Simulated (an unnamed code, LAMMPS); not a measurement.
# Hybrid functionals on Al2O3 with crystalline order left by the classical run (155 atoms), part 2 of 3

What does exact exchange change in Al2O3 with crystalline order left by the classical run (155 atoms)?

unnamed code; Kohn-Sham DFT, PBE, PAW (set soft_2), plane waves.

The cell: 62 Al and 93 O. The quench rate of 20 K/ps is orders of magnitude faster than experiment. The starting topology of bonds comes from the classical model. Sampling is at Γ alone, for a cell whose shortest periodic width is 12 Å.

So far. Step 3 (Plane-wave single point): The r.m.s. force component of 0.41 eV/Å and the pressure of -3.2 GPa set the scale for the differences below.

**4. Functional HSE06**

HSE06 mixes in a quarter of exact exchange at short range, which counters self-interaction, at a higher cost.

This step: Kohn-Sham DFT, HSE06, PAW (set soft_2), plane waves (unnamed code).

input.yaml reads:

```yaml
crystal:
  lattice:
    - [11.8191, 0.0, 0.0]
    - [0.0, 11.8191, 0.0]
    - [0.0, 0.0, 11.8191]
  atoms:
    [... the 155 atom lines of step 3 ...]
kpoints:
  mp_grid: { grid: [1, 1, 1] }
hamiltonian:
  xc: hse06
scf:
  occupations: { method: fixed }
output:
  forces: true
  stress: true
  populations: true
  dos:
    method: { smearing: { sigma: 0.08 } }
    de: 0.1
    projected: { site_lists: { Al: [Al], O: [O] } }
  eigenvalues: true
```

Command:

```bash
dft run input.yaml --threads 4 --pin off --max-ram 8192MiB --backend cpu --events-out ev --progress --plain --runs-dir out
```

Numbers of over 12 decimals in the logs are rounded to 6 here.

What it wrote:

```text
Warning: output.stress: scf.convergence.dr2_threshold = 1e-7 eV (the SCF's general default) is looser than the 1.6e-9 eV advised for a printed stress (1e-10 eV for each atom of the cell: 155, of which 16 are counted). What an SCF threshold leaves in a stress goes as its square root, and in the free energy as the threshold itself, and one threshold admits the most on a small cell: [...]
Warning: output.stress: scf.exx.energy_threshold = 1e-6 eV is looser than the 1.6e-7 eV advised for a stress under a hybrid functional (1e-8 eV for each atom of the cell: 155, of which 16 are counted). Every SCF of the exchange loop can meet its threshold on dr2 while the loop round them stops early: [...]
[...]
davidson cushion auto → on  (no smearing: the cushion is to keep the highest requested band from converging to the state above it; pin scf.eigensolver.cushion to override)
Crystal: 155 atoms, lattice volume = 1651.023 Å³
Basis set: ecut = 420 eV, 32423 PW (Γ), exchange–correlation on 160×160×160 points (8 copies of the dense FFT grid, shifted against one another)
Bands: 527, of which v1, the nominal top of the filled ones, is band 372 counted from 1 (371 counted from 0)
Symmetry: 1 space group operations
[...]
k-points: 1
[...]
SCF iter   1: F=—  HF=-86310.647843 eV  |F-HF|=—  |Δ(HF+E_count)|=         —  Δρ=2.31e-3  dr2=1.38e-1  ethr=1.77e-3  ⟨swp⟩=11.0  Hψ=3005  notcnv=0
[...]
SCF iter   4: F=-86310.674686 eV  HF=-86310.674611 eV  |F-HF|=7.50e-5  |Δ(HF+E_count)|=   4.76e-3  Δρ=2.85e-4  dr2=8.07e-4  ethr=4.57e-7  ⟨swp⟩=5.0  Hψ=1500  notcnv=0
SCF 1 stopped early in 4 iterations: F = -86310.674686 eV  dr2 = 8.07e-4
[...]
Exchange kernel: α = 0.2500, screened, ω = 0.2079 Å⁻¹, Wigner–Seitz truncation, v(0) = 974.3612 eV·Å³, q-mesh 1×1×1, nearest image of the exchange supercell L = 11.82 Å, pair-density grid 60×60×60, without the augmentation charges, whose exchange is taken in its separable form (sized by the pseudopotential files, [...]
Frozen-core exchange: fock
SCF iter   1: F=—  HF=-86326.756065 eV  |F-HF|=—  |Δ(HF+E_count)|=         —  Δρ=7.00e-3  dr2=5.93e-1  ethr=1.08e-6  ⟨swp⟩=11.0  Hψ=3095  notcnv=0
[...]
SCF iter   5: F=—  HF=-86326.778493 eV  |F-HF|=—  |Δ(HF+E_count)|=   2.81e-3  Δρ=2.01e-4  dr2=6.16e-4  ethr=6.14e-8  ⟨swp⟩=5.0  Hψ=1759  notcnv=0
SCF iter   6: F=-86326.778331 eV  HF=-86326.778349 eV  |F-HF|=1.80e-5  |Δ(HF+E_count)|=   1.44e-4  Δρ=3.28e-5  dr2=3.76e-5  ethr=6.14e-8  ⟨swp⟩=3.0  Hψ=1433  notcnv=0
SCF 2 stopped early in 6 iterations: F = -86326.778331 eV  dr2 = 3.76e-5
  Residual-converged pass: ⟨swp⟩=4.0  Hψ=1537  notcnv=0  max |occ|·‖R‖ = 5.3e-6 eV (tolerance 6.7e-6 eV)  dr2=3.83e-5  dr2_onsite=1.50e-6  max |Δocc| = 0.0e0
[...]
hybrid outer 1: dexx = +2.769e-1 eV, tail = 2.67e-4 eV
[...]
Frozen-core exchange: fock
SCF iter   1: F=—  HF=-86326.776751 eV  |F-HF|=—  |Δ(HF+E_count)|=         —  Δρ=4.24e-5  dr2=2.30e-5  ethr=1.79e-7  ⟨swp⟩=7.0  Hψ=1396  notcnv=0
[...]
SCF iter   5: F=-86326.776749 eV  HF=-86326.776749 eV  |F-HF|=1.96e-9  |Δ(HF+E_count)|=   2.26e-9  Δρ=7.38e-7  dr2=8.43e-9  ethr=5.46e-12 (applied; sched 2.68e-12)  ⟨swp⟩=3.0  Hψ=1374  notcnv=0
SCF 3 converged in 5 iterations: F = -86326.776749 eV  dr2 = 8.43e-9
[...]
hybrid outer 2: dexx = +2.521e-6 eV, tail = 4.68e-8 eV, Δε = 1.40e-3 eV (about 2.00e-5 eV left of the loop's levels), ΔF = 2.05e-3 eV/Å (tail 1.43e-4)
hybrid SCF converged: 2 outer / 11 inner (+4 warm-up), last move |dexx| = 2.52e-6 eV, tail = 4.68e-8 eV
Stability not checked: this state was not tested for a lower state beside it, because the functional holds exact exchange (a hybrid, or Hartree-Fock), whose exchange loop this test does not read (fock_operator; see scf.lower_state_search)
Free energy (F): -86326.776750 eV
Frozen-core exchange: fock
[...]
Internal energy: -86326.776750 eV  (E = F + TS)
E sigma→0 (E₀):  -86326.776750 eV
Fermi energy:    4.808801 eV
[...]
Σ components = -86326.776750   (vs F -86326.776750, Δ=-1.46e-11)
--- Forces (eV/Å), atoms counted from 1 ---
  atom   1  Al    -0.23777255     0.35156492    -0.23419868
  atom   2  Al     0.37082439    -0.39764091     0.28905515
  atom   3  Al     0.14958501    -0.00955068     0.66572646
  atom   4  Al     0.24367927     0.43810994     0.27690818
[...]
atom 155  O     -0.14322601     0.60650030     0.94496998
  max |Σ_I F_I| component: 3.46e-4 eV/Å
--- Stress (GPa, compression-positive) ---
       -8.428454       0.357191       0.743132
        0.357192     -10.240959       1.307448
        0.743129       1.307447      -9.489846
  P = ⅓ Tr σ = -9.3864 GPa (-93.864 kbar)
--- Band table (eV) ---
[...]
--- Löwdin populations: 155 sites ---
  site symbol       q [e]
     0     Al      1.6424
     1     Al      1.5840
     2     Al      1.6340
[...]
154      O      6.8770
  spilling = 0.008607 (of n_electrons = 744.000000)
```

It took 13 min on 4 threads of Arm Neoverse V1, shared host; peak memory 6.6 GiB.

The program notes that the exchange threshold is loose for the stress and the SCF threshold is loose for the stress.

Forces differ from the reference by 90 meV/Å r.m.s., 22 % of their size; the pressure by -6.2 GPa and the gap by +1.7 eV. It took 13 min and 15 cycles; the reference's time can't be set against it, since the two runs asked for unlike analyses.

The run gave:

| Quantity | Value |
| --- | --- |
| free energy | -86326.7767 eV |
| free energy per atom | -556.9469 eV/atom |
| SCF cycles | 15 |
| pressure | -9.386 GPa |
| r.m.s. force component | 0.3943 eV/Å |
| longest force | 1.416 eV/Å |
| Fermi energy | 4.809 eV |
| gap (highest filled to lowest empty level) | 4.845 eV |
| spilling of the projection | 0.008607 |

Length of the force by element and coordination:

```csv
element,coordination,atoms,mean length of the force (eV/Å),spread,least,most
Al,all,62,0.565,0.212,0.0995,1.05
Al,4,28,0.538,0.218,0.124,0.912
Al,5,20,0.644,0.197,0.114,1.05
Al,6,14,0.505,0.184,0.0995,0.778
O,all,93,0.659,0.318,0.0403,1.42
O,2,2,0.852,0.0999,0.752,0.952
O,3,74,0.664,0.334,0.0403,1.42
O,4,15,0.631,0.256,0.222,1.26
O,5,2,0.479,0.0808,0.398,0.559
```

Löwdin charges by element and coordination (they lack the spilled electrons, 0.041 e an atom on average):

```csv
element,coordination,atoms,mean charge (e),spread,least,most
Al,all,62,1.39,0.0414,1.31,1.46
Al,4,28,1.43,0.0183,1.39,1.46
Al,5,20,1.36,0.0194,1.32,1.41
Al,6,14,1.34,0.0138,1.31,1.37
O,all,93,-0.855,0.019,-0.927,-0.807
O,2,2,-0.899,0.0282,-0.927,-0.870
O,3,74,-0.860,0.0118,-0.884,-0.826
O,4,15,-0.828,0.0088,-0.846,-0.817
O,5,2,-0.813,0.0063,-0.820,-0.807
```

Density of states as counts of states in windows of 1 eV (from the Fermi level), total and the larger projections:

```csv
from (eV),to (eV),total,O p,Al p
-10,-8,0.0,0.0,0.0
-8,-7,30.2,22.6,2.0
-7,-6,58.8,44.7,5.3
-6,-5,75.8,59.6,10.2
-5,-4,80.3,67.3,9.2
-4,-3,97.9,87.1,7.4
-3,-2,108.1,101.3,4.1
-2,-1,87.8,84.4,1.6
-1,0,18.4,17.9,0.3
0,1,0.7,0.6,0.0
1,4,0.0,0.0,0.0
4,5,2.0,0.0,0.1
```

The curve was stored every 0.10 eV, coarse against its broadening of 0.08 eV, so these counts are rough.

With fixed occupations the program's Fermi level is the highest filled level; weight inside the gap is the broadening of levels at its edges.

Between -22 and -10 eV lie 186 more states.

The levels nearest the highest filled one (over half full), pooled over k-points and spins:

```csv
level less the highest filled one (eV),occupation
-0.769,2
-0.729,2
-0.620,2
-0.463,2
-0.0897,2
0,2
4.85,0
6.18,0
6.53,0
6.88,0
6.91,0
6.94,0
```

**5. Functional r2SCAN (500 eV)**

The meta-GGA r2SCAN uses the kinetic energy density as well as the density and its gradient. Besides, the cutoff goes from 420 to 500 eV.

This step: Kohn-Sham DFT, r2SCAN, PAW (set soft_2), plane waves (unnamed code).

input.yaml, as its differences from that of step 4:

```diff
@@ -10,3 +10,3 @@
 hamiltonian:
-  xc: hse06
+  xc: r2scan
 scf:
```

What it wrote:

```text
[...]
Crystal: 155 atoms, lattice volume = 1651.023 Å³
Basis set: ecut = 500 eV, 41923 PW (Γ), exchange–correlation on 360×360×360 points (64 copies of the dense FFT grid, shifted against one another)
Bands: 527, of which v1, the nominal top of the filled ones, is band 372 counted from 1 (371 counted from 0)
Symmetry: 1 space group operations
[...]
k-points: 1
[...]
SCF iter   1: F=—  HF=-86624.443653 eV  |F-HF|=—  |Δ(HF+E_count)|=         —  Δρ=8.22e-3  dr2=1.27e0  dr2_τ=8.79e0  ethr=1.77e-3  ⟨swp⟩=5.0  Hψ=1874  notcnv=0  defer=153
[...]
SCF iter   9: F=—  HF=-86630.015510 eV  |F-HF|=—  |Δ(HF+E_count)|=   2.63e-7  Δρ=2.75e-6  dr2=1.02e-7  dr2_τ=1.23e-8  ethr=1.34e-11  ⟨swp⟩=22.0  Hψ=3660  notcnv=0
SCF iter  10: F=-86630.015510 eV  HF=-86630.015510 eV  |F-HF|=8.73e-11  |Δ(HF+E_count)|=   1.79e-9  Δρ=8.16e-7  dr2=1.14e-8  dr2_τ=1.45e-9  ethr=1.34e-11  ⟨swp⟩=5.0  Hψ=1581  notcnv=0
SCF 1 converged in 10 iterations: F = -86630.015510 eV  dr2 = 1.14e-8
[...]
SCF converged after 10 iterations
Free energy (F): -86630.015510 eV
[...]
Internal energy: -86630.015510 eV  (E = F + TS)
E sigma→0 (E₀):  -86630.015510 eV
Fermi energy:    5.677455 eV
[...]
Σ components = -86630.015510   (vs F -86630.015510, Δ=0.00e0)
--- Forces (eV/Å), atoms counted from 1 ---
  atom   1  Al    -0.23301408     0.34913541    -0.19258747
  atom   2  Al     0.32480336    -0.34252606     0.28924562
  atom   3  Al     0.13825920     0.03053443     0.64467556
  atom   4  Al     0.27881618     0.36742732     0.27664479
[...]
atom 155  O     -0.17175797     0.61910308     0.93656402
  max |Σ_I F_I| component: 9.62e-4 eV/Å
--- Stress (GPa, compression-positive) ---
       -8.114809       0.406203       0.745640
        0.406188      -9.884869       1.305370
        0.745652       1.305381      -8.968949
  P = ⅓ Tr σ = -8.9895 GPa (-89.895 kbar)
--- Band table (eV) ---
[...]
--- Löwdin populations: 155 sites ---
  site symbol       q [e]
     0     Al      1.6351
     1     Al      1.5857
     2     Al      1.6264
[...]
154      O      6.8801
  spilling = 0.008518 (of n_electrons = 744.000000)
```

Run time: 1.9 min. Hardware: 4 threads; peak memory 4.8 GiB; 7.3 min of CPU time.

Forces differ from the reference by 68 meV/Å r.m.s., 17 % of their size; the pressure by -5.8 GPa and the gap by +0.66 eV. It took 1.9 min and 10 cycles; the reference's time can't be set against it, since the two runs asked for unlike analyses.

**6. Functional LDA**

LDA has no gradient correction and tends to overbind.

This step: Kohn-Sham DFT, LDA, PAW (set soft_2), plane waves (unnamed code).

input.yaml, as its differences from that of step 5:

```diff
@@ -10,3 +10,3 @@
 hamiltonian:
-  xc: r2scan
+  xc: lda
 scf:
```

What it wrote:

```text
[...]
Crystal: 155 atoms, lattice volume = 1651.023 Å³
Basis set: ecut = 420 eV, 32423 PW (Γ)
Bands: 527, of which v1, the nominal top of the filled ones, is band 372 counted from 1 (371 counted from 0)
Symmetry: 1 space group operations
[...]
k-points: 1
[...]
SCF iter   1: F=—  HF=-83666.931599 eV  |F-HF|=—  |Δ(HF+E_count)|=         —  Δρ=1.49e-2  dr2=3.47e0  ethr=1.77e-3  ⟨swp⟩=5.0  Hψ=1907  notcnv=0  defer=153
[...]
SCF iter   9: F=—  HF=-83665.874366 eV  |F-HF|=—  |Δ(HF+E_count)|=   2.91e-7  Δρ=3.81e-6  dr2=2.02e-7  ethr=1.34e-11  ⟨swp⟩=22.0  Hψ=3643  notcnv=0
SCF iter  10: F=-83665.874366 eV  HF=-83665.874366 eV  |F-HF|=1.80e-9  |Δ(HF+E_count)|=   1.98e-8  Δρ=1.11e-6  dr2=2.27e-8  ethr=1.34e-11  ⟨swp⟩=4.0  Hψ=1431  notcnv=0
SCF 1 converged in 10 iterations: F = -83665.874366 eV  dr2 = 2.27e-8
[...]
SCF converged after 10 iterations
Free energy (F): -83665.874366 eV
[...]
Internal energy: -83665.874366 eV  (E = F + TS)
E sigma→0 (E₀):  -83665.874366 eV
Fermi energy:    5.664098 eV
[...]
Σ components = -83665.874366   (vs F -83665.874366, Δ=0.00e0)
--- Forces (eV/Å), atoms counted from 1 ---
  atom   1  Al    -0.22102585     0.33277011    -0.18952435
  atom   2  Al     0.32038922    -0.33290194     0.27496080
  atom   3  Al     0.13588656     0.01523268     0.62458743
  atom   4  Al     0.24831167     0.35900861     0.26368781
[...]
atom 155  O     -0.06763711     0.57142760     0.96605616
  max |Σ_I F_I| component: 2.42e-4 eV/Å
--- Stress (GPa, compression-positive) ---
      -11.372947       0.401070       0.716008
        0.401070     -13.080945       1.230874
        0.716008       1.230874     -12.301966
  P = ⅓ Tr σ = -12.2520 GPa (-122.520 kbar)
--- Band table (eV) ---
[...]
--- Löwdin populations: 155 sites ---
  site symbol       q [e]
     0     Al      1.7369
     1     Al      1.6789
     2     Al      1.7317
[...]
154      O      6.8163
  spilling = 0.008422 (of n_electrons = 744.000000)
```

Wall time 49 s (4 threads); peak memory 2.2 GiB; 3.2 min of CPU time.

Forces differ from the reference by 100 meV/Å r.m.s., 25 % of their size; the pressure by -9.1 GPa and the gap by -0.094 eV.

**7. Functional PBE0**

PBE0 mixes in a quarter of exact exchange at all ranges.

This step: Kohn-Sham DFT, PBE0, PAW (set soft_2), plane waves (unnamed code).

input.yaml, as its differences from that of step 6:

```diff
@@ -10,3 +10,3 @@
 hamiltonian:
-  xc: lda
+  xc: pbe0
 scf:
```

What it wrote:

```text
[...]
Crystal: 155 atoms, lattice volume = 1651.023 Å³
Basis set: ecut = 420 eV, 32423 PW (Γ), exchange–correlation on 160×160×160 points (8 copies of the dense FFT grid, shifted against one another)
Bands: 527, of which v1, the nominal top of the filled ones, is band 372 counted from 1 (371 counted from 0)
Symmetry: 1 space group operations
[...]
k-points: 1
[...]
SCF iter   1: F=—  HF=-86310.734638 eV  |F-HF|=—  |Δ(HF+E_count)|=         —  Δρ=2.31e-3  dr2=1.38e-1  ethr=1.77e-3  ⟨swp⟩=11.0  Hψ=3005  notcnv=0
[...]
SCF iter   4: F=-86310.761349 eV  HF=-86310.761272 eV  |F-HF|=7.75e-5  |Δ(HF+E_count)|=   4.76e-3  Δρ=2.84e-4  dr2=8.07e-4  ethr=4.57e-7  ⟨swp⟩=5.0  Hψ=1501  notcnv=0
SCF 1 stopped early in 4 iterations: F = -86310.761349 eV  dr2 = 8.07e-4
[...]
Frozen-core exchange: fock
SCF iter   1: F=—  HF=-86345.584956 eV  |F-HF|=—  |Δ(HF+E_count)|=         —  Δρ=6.64e-3  dr2=5.59e-1  ethr=1.08e-6  ⟨swp⟩=11.0  Hψ=3101  notcnv=0
[...]
SCF iter   5: F=—  HF=-86345.702811 eV  |F-HF|=—  |Δ(HF+E_count)|=   5.72e-3  Δρ=2.52e-4  dr2=1.04e-3  ethr=3.19e-8  ⟨swp⟩=5.0  Hψ=1965  notcnv=0
SCF iter   6: F=-86345.702515 eV  HF=-86345.702550 eV  |F-HF|=3.45e-5  |Δ(HF+E_count)|=   2.61e-4  Δρ=4.58e-5  dr2=8.71e-5  ethr=3.19e-8  ⟨swp⟩=4.0  Hψ=1829  notcnv=0
SCF 2 stopped early in 6 iterations: F = -86345.702515 eV  dr2 = 8.71e-5
[...]
hybrid outer 1: dexx = +3.609e-1 eV, tail = 3.53e-4 eV
Frozen-core exchange: fock
SCF iter   1: F=—  HF=-86345.701402 eV  |F-HF|=—  |Δ(HF+E_count)|=         —  Δρ=3.37e-5  dr2=1.22e-5  ethr=2.37e-7  ⟨swp⟩=7.0  Hψ=1298  notcnv=0
[...]
SCF iter   5: F=—  HF=-86345.701408 eV  |F-HF|=—  |Δ(HF+E_count)|=   3.95e-8  Δρ=2.38e-6  dr2=8.25e-8  ethr=1.92e-11  ⟨swp⟩=4.0  Hψ=1746  notcnv=0
SCF iter   6: F=-86345.701408 eV  HF=-86345.701408 eV  |F-HF|=4.28e-9  |Δ(HF+E_count)|=   2.12e-8  Δρ=6.86e-7  dr2=6.15e-9  ethr=1.04e-11  ⟨swp⟩=3.0  Hψ=1181  notcnv=0
SCF 3 converged in 6 iterations: F = -86345.701408 eV  dr2 = 6.15e-9
[...]
Free energy (F): -86345.701409 eV
Frozen-core exchange: fock
[...]
Internal energy: -86345.701409 eV  (E = F + TS)
E sigma→0 (E₀):  -86345.701409 eV
Fermi energy:    4.400446 eV
[...]
Σ components = -86345.701409   (vs F -86345.701409, Δ=1.46e-11)
--- Forces (eV/Å), atoms counted from 1 ---
  atom   1  Al    -0.23282442     0.35245417    -0.23483035
  atom   2  Al     0.37319880    -0.40480072     0.28812567
  atom   3  Al     0.14738960    -0.01560699     0.65765726
  atom   4  Al     0.23702474     0.44190692     0.27541974
[...]
atom 155  O     -0.14208441     0.60185484     0.94017785
  max |Σ_I F_I| component: 1.60e-4 eV/Å
--- Stress (GPa, compression-positive) ---
       -8.494063       0.364989       0.744202
        0.364989     -10.306052       1.304157
        0.744196       1.304157      -9.542106
  P = ⅓ Tr σ = -9.4474 GPa (-94.474 kbar)
--- Band table (eV) ---
[...]
--- Löwdin populations: 155 sites ---
  site symbol       q [e]
     0     Al      1.6424
     1     Al      1.5847
     2     Al      1.6339
[...]
154      O      6.8769
  spilling = 0.008593 (of n_electrons = 744.000000)
```

Wall time 14 min (4 threads); peak memory 6.6 GiB.

Forces differ from the reference by 90 meV/Å r.m.s., 22 % of their size; the pressure by -6.3 GPa and the gap by +2.4 eV. It took 14 min and 16 cycles; the reference's time can't be set against it, since the two runs asked for unlike analyses.

**8. Functional PBEsol**

PBEsol restores the gradient expansion of exchange for slowly varying densities and usually gives shorter bonds in solids than PBE.

This step: Kohn-Sham DFT, PBEsol, PAW (set soft_2), plane waves (unnamed code).

input.yaml, as its differences from that of step 7:

```diff
@@ -10,3 +10,3 @@
 hamiltonian:
-  xc: pbe0
+  xc: pbesol
 scf:
```

What it wrote:

```text
[...]
Crystal: 155 atoms, lattice volume = 1651.023 Å³
Basis set: ecut = 420 eV, 32423 PW (Γ), exchange–correlation on 160×160×160 points (8 copies of the dense FFT grid, shifted against one another)
Bands: 527, of which v1, the nominal top of the filled ones, is band 372 counted from 1 (371 counted from 0)
Symmetry: 1 space group operations
[...]
k-points: 1
[...]
SCF iter   1: F=—  HF=-84896.976159 eV  |F-HF|=—  |Δ(HF+E_count)|=         —  Δρ=1.35e-2  dr2=2.44e0  ethr=1.77e-3  ⟨swp⟩=5.0  Hψ=1903  notcnv=0  defer=153
[...]
SCF iter   9: F=—  HF=-84896.255713 eV  |F-HF|=—  |Δ(HF+E_count)|=   1.46e-6  Δρ=4.55e-6  dr2=2.88e-7  ethr=1.34e-11  ⟨swp⟩=20.0  Hψ=3917  notcnv=0
SCF iter  10: F=-84896.255713 eV  HF=-84896.255713 eV  |F-HF|=3.88e-8  |Δ(HF+E_count)|=   9.58e-8  Δρ=1.44e-6  dr2=3.22e-8  ethr=1.34e-11  ⟨swp⟩=2.0  Hψ=1652  notcnv=0
SCF 1 converged in 10 iterations: F = -84896.255713 eV  dr2 = 3.22e-8
[...]
SCF converged after 10 iterations
Free energy (F): -84896.255713 eV
[...]
Internal energy: -84896.255713 eV  (E = F + TS)
E sigma→0 (E₀):  -84896.255713 eV
Fermi energy:    5.912701 eV
[...]
Σ components = -84896.255713   (vs F -84896.255713, Δ=0.00e0)
--- Forces (eV/Å), atoms counted from 1 ---
  atom   1  Al    -0.26825032     0.38745221    -0.12342358
  atom   2  Al     0.29925361    -0.27438864     0.28317627
  atom   3  Al     0.11866640     0.13799449     0.65863973
  atom   4  Al     0.34691587     0.23548275     0.25866549
[...]
atom 155  O     -0.22157944     0.65936132     0.95638730
  max |Σ_I F_I| component: 5.89e-5 eV/Å
--- Stress (GPa, compression-positive) ---
       -6.362313       0.496501       0.707362
        0.496502      -7.961880       1.200467
        0.707360       1.200467      -6.856107
  P = ⅓ Tr σ = -7.0601 GPa (-70.601 kbar)
--- Band table (eV) ---
[...]
--- Löwdin populations: 155 sites ---
  site symbol       q [e]
     0     Al      1.7222
     1     Al      1.6622
     2     Al      1.7161
[...]
154      O      6.8272
  spilling = 0.008418 (of n_electrons = 744.000000)
```

Run time: 52 s. Hardware: 4 threads; peak memory 2.4 GiB.

Forces differ from the reference by 30 meV/Å r.m.s., 7.4 % of their size; the pressure by -3.9 GPa and the gap by -0.079 eV.

**9. All settings compared**

Differences are against the plane-wave reference (Kohn-Sham DFT, PBE, PAW (set soft_2), plane waves), whose r.m.s. force component is 0.409 eV/Å. Times are for 4 threads of Arm Neoverse V1, shared host. The reference's time includes grids, which some other runs skip.

```csv
run,"Δ force, r.m.s. (meV/Å)",share of r.m.s. force (%),Δ pressure (GPa),Δ gap (eV),cycles,time,host memory (GiB)
reference,-,-,-,-,10,54 s,2.4
functional HSE06,89.5,21.9,-6.23,1.69,15,13 min,6.6
functional r2SCAN (500 eV),67.9,16.6,-5.83,0.660,10,1.9 min,4.8
functional LDA,100,24.5,-9.09,-0.0942,10,49 s,2.2
functional PBE0,89.8,22.0,-6.29,2.44,16,14 min,6.6
functional PBEsol,30.2,7.39,-3.90,-0.0789,10,52 s,2.4
```

(Part 2 of 3 ends here.)

[Logs are printed without paths, hosts, clocks, repeated set-up lines and the standing remarks that a program may print on its own settings, such as how far it seeks lower states.]

[Hosts, paths, dates, database ids (printed as entryN), source tags and the programs' standing remarks are cut or masked in the printed files.]
